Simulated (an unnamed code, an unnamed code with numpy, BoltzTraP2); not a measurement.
# LiBiSe2 (invented, alpha-NaFeO2 type): deformation potentials from strained cells, part 2 of 2

Aim: how do the band edges of LiBiSe2 (invented, alpha-NaFeO2 type) move and split under small strains? The cell was relaxed beforehand at this level; its volume lies 4.8 % under that of the starting entry.

unnamed code; DFT LDA, scalar-relativistic, plane waves, PAW.

So far. Step 5 (Strained cell: uniform, -0.5 %): The pressure is 0.69 GPa.

## (9) Strained cell: along z, -0.5 %

The cell differs from the one that the last finished run ended in (a 6.844 → 6.784 Å, b 6.844 → 6.784 Å, c 6.844 → 6.784 Å, α 34.3 → 34.7°, β 34.3 → 34.7°, γ 34.3 → 34.7°).

input.yaml

```yaml
crystal:
  lattice:
    - [2.0203456962, 1.1664471315, 6.369830061]
    - [-2.0203456962, 1.1664471315, 6.369830061]
    - [0.0, -2.3328942631, 6.369830061]
  atoms:
    - { symbol: Li, position: [1.0, 0.0, 0.0] }
    - { symbol: Bi, position: [0.5, 0.5, 0.5] }
    - { symbol: Se, position: [0.2571222351, 0.2571222351, 0.2571222351] }
    - { symbol: Se, position: [0.7428777649, 0.7428777649, 0.7428777649] }
kpoints:
  mp_grid: { grid: [6, 6, 6] }
hamiltonian:
  xc: lda
scf:
  occupations: { method: gaussian, width: 0.01 }
  n_extra_bands: 7
output:
  forces: true
  stress: true
  eigenvalues: true
  eigenstates:
    kpoints:
      - [0.5, 0.5, 0.5]
      - [0.0, 0.5, 0.5]
      - [0.5, 0.0, 0.5]
      - [0.5, 0.5, 0.0]
      - [-0.026183712, -0.21207955, -0.21207955]
      - [-0.21207955, -0.026183712, -0.21207955]
      - [-0.21207955, -0.21207955, -0.026183712]
      - [0.5, 0.5, 0.5]
  write_potential: true
  volumetric_format: npy
relax:
  adjacent_minimum: "off"
  f_tol: 0.002
  max_steps: 30
```

The run is started by

```
$ dft run input.yaml --threads 2 --pin off --max-ram 5120MiB --backend cpu --events-out ev --progress --plain --runs-dir out
```

Run time: 3.1 s. Hardware: 2 threads of AMD EPYC 9R45, shared host; peak memory 0.49 GiB; 5.8 s of CPU time.

From the run's Fermi level; bands 1 to 25 are filled. Levels at the listed points:

```
     k1       k2       k3  band 23 (eV)  band 24 (eV)  band 25 (eV)  band 26 (eV)  band 27 (eV)  band 28 (eV)
    0.5      0.5      0.5        -1.413        -1.413       -0.3891        0.3891         1.726         1.726
      0      0.5      0.5         -2.93        -1.488        -1.416        0.7766         1.806         2.298
    0.5        0      0.5         -2.93        -1.488        -1.416        0.7766         1.806         2.298
    0.5      0.5        0         -2.93        -1.488        -1.416        0.7766         1.806         2.298
-0.0262  -0.2121  -0.2121        -1.565        -1.522        -1.018        0.8203         2.169         2.333
-0.2121  -0.0262  -0.2121        -1.565        -1.522        -1.018        0.8203         2.169         2.333
-0.2121  -0.2121  -0.0262        -1.565        -1.522        -1.018        0.8203         2.169         2.333
    0.5      0.5      0.5        -1.413        -1.413       -0.3891        0.3891         1.726         1.726
```

## (10) Deformation potentials

Levels of different cells share no zero. Differences between bands need none; single edges are taken against a deep semicore band.

This step: DFT LDA, scalar-relativistic, plane waves, PAW (unnamed code with numpy post-processing).

Numbers from this step:

- modulus for uniform scaling (Voigt): 46.1 GPa
- conduction volume potential: -4.157 eV, from the deepest semicore band
- valence volume potential: -5.299 eV, from the deepest semicore band
- longitudinal constants: 89.2, 89.2, 66.3 GPa, along x, y and z of the run's Cartesian frame, ions relaxed
- effective acoustic potentials: 4.49, 5.31 eV, electrons and holes, as the scattering model takes them: the volume part, with a shear part where a uniaxial potential or b and d were obtained; below cubic symmetry the r.m.s. over the strain directions that were run, each counted once
- bulk modulus: 45.1 GPa
- volume deformation potential of the gap: 1.142 eV, dE_gap/dlnV
- pressure coefficient of the gap: -41.4 meV/GPa

Central differences at +-0.005; hydro per unit volume strain; mean over a degenerate set; potential at the nuclei: smooth potential under a Gaussian of 0.2 Å, mean over atoms; neither reference gives absolute potentials. Deformation, by row:

| strain | band | point | kx (Å⁻¹) | ky (Å⁻¹) | kz (Å⁻¹) | dE/d(strain), from the electrostatic potential at the nuclei (eV) | the same from the deepest semicore band (eV) | lowest branch less the mean (eV) | highest branch less the mean (eV) |
| --- | --- | --- | --- | --- | --- | --- | --- | --- | --- |
| hydro | conduction | T | 0 | 0 | -0.491 | - | -4.157 | - | - |
| hydro | conduction | F | 0.777 | 0.449 | -0.327 | - | -0.14 | - | - |
| hydro | conduction | (0.03,0.21,0.21) | 0.289 | 0.167 | -0.147 | - | -2.969 | - | - |
| hydro | valence | T | 0 | 0 | -0.491 | - | -5.299 | - | - |
| xx | conduction | T | 0 | 0 | -0.491 | - | -6.353 | - | - |
| xx | conduction | F | 0.777 | 0.449 | -0.327 | - | 2.761 | - | - |
| xx | conduction | F | 0 | -0.898 | -0.327 | - | -4.412 | - | - |
| xx | conduction | (0.03,0.21,0.21) | 0.289 | 0.167 | -0.147 | - | -2.342 | - | - |
| xx | conduction | (0.03,0.21,0.21) | 0 | -0.334 | -0.147 | - | -7.41 | - | - |
| xx | valence | T | 0 | 0 | -0.491 | - | -5.397 | - | - |
| zz | conduction | T | 0 | 0 | -0.491 | - | 0.198 | - | - |
| zz | conduction | F | 0.777 | 0.449 | -0.327 | - | -1.068 | - | - |
| zz | conduction | (0.03,0.21,0.21) | 0.289 | 0.167 | -0.147 | - | -0.835 | - | - |
| zz | valence | T | 0 | 0 | -0.491 | - | -5.213 | - | - |

One per cent more volume, by uniform scaling, moves the gap of 0.81 eV by +11 meV.

## (11) What came out

```json
{"modulus for uniform scaling (Voigt)": "46.1 GPa", "conduction volume potential": "-4.157 eV, from the deepest semicore band", "valence volume potential": "-5.299 eV, from the deepest semicore band", "longitudinal constants": "89.2, 89.2, 66.3 GPa, along x, y and z of the run's Cartesian frame, ions relaxed", "effective acoustic potentials": "4.49, 5.31 eV, electrons and holes, as the scattering model takes them: the volume part, with a shear part where a uniaxial potential or b and d were obtained; below cubic symmetry the r.m.s. over the strain directions that were run, each counted once", "bulk modulus": "45.1 GPa", "volume deformation potential of the gap": "1.142 eV, dE_gap/dlnV", "pressure coefficient of the gap": "-41.4 meV/GPa"}
```

In words: The gap changes by 1.14 eV per unit of uniform volume strain, and by -41 meV per GPa of hydrostatic pressure. Uniform shrinking of the cell narrows the gap. Pressure strains the axes unevenly, so the pressure coefficient follows from the strain along each axis and is not the volume potential over the bulk modulus. Differences between bands need no reference. Shifts of a single edge depend on the reference, and the one used here is not absolute. Spin–orbit coupling is left out, which can shift and split bands of the heavier elements. The structure was built on a prototype and is not known to exist; its stability against other structures was not tested. Below cubic symmetry pressure strains the axes unequally, so the pressure coefficient is built from the potentials along the axes and differs from −a/B.

[Launcher and loader lines and one remark on files are left out of these logs.]

[Logs are printed without paths, hosts, clocks, repeated set-up lines and the standing remarks that a program may print on its own settings, such as how far it seeks lower states.]

[Hosts, paths, dates, database ids (printed as entryN), source tags and the programs' standing remarks are cut or masked in the printed files.]
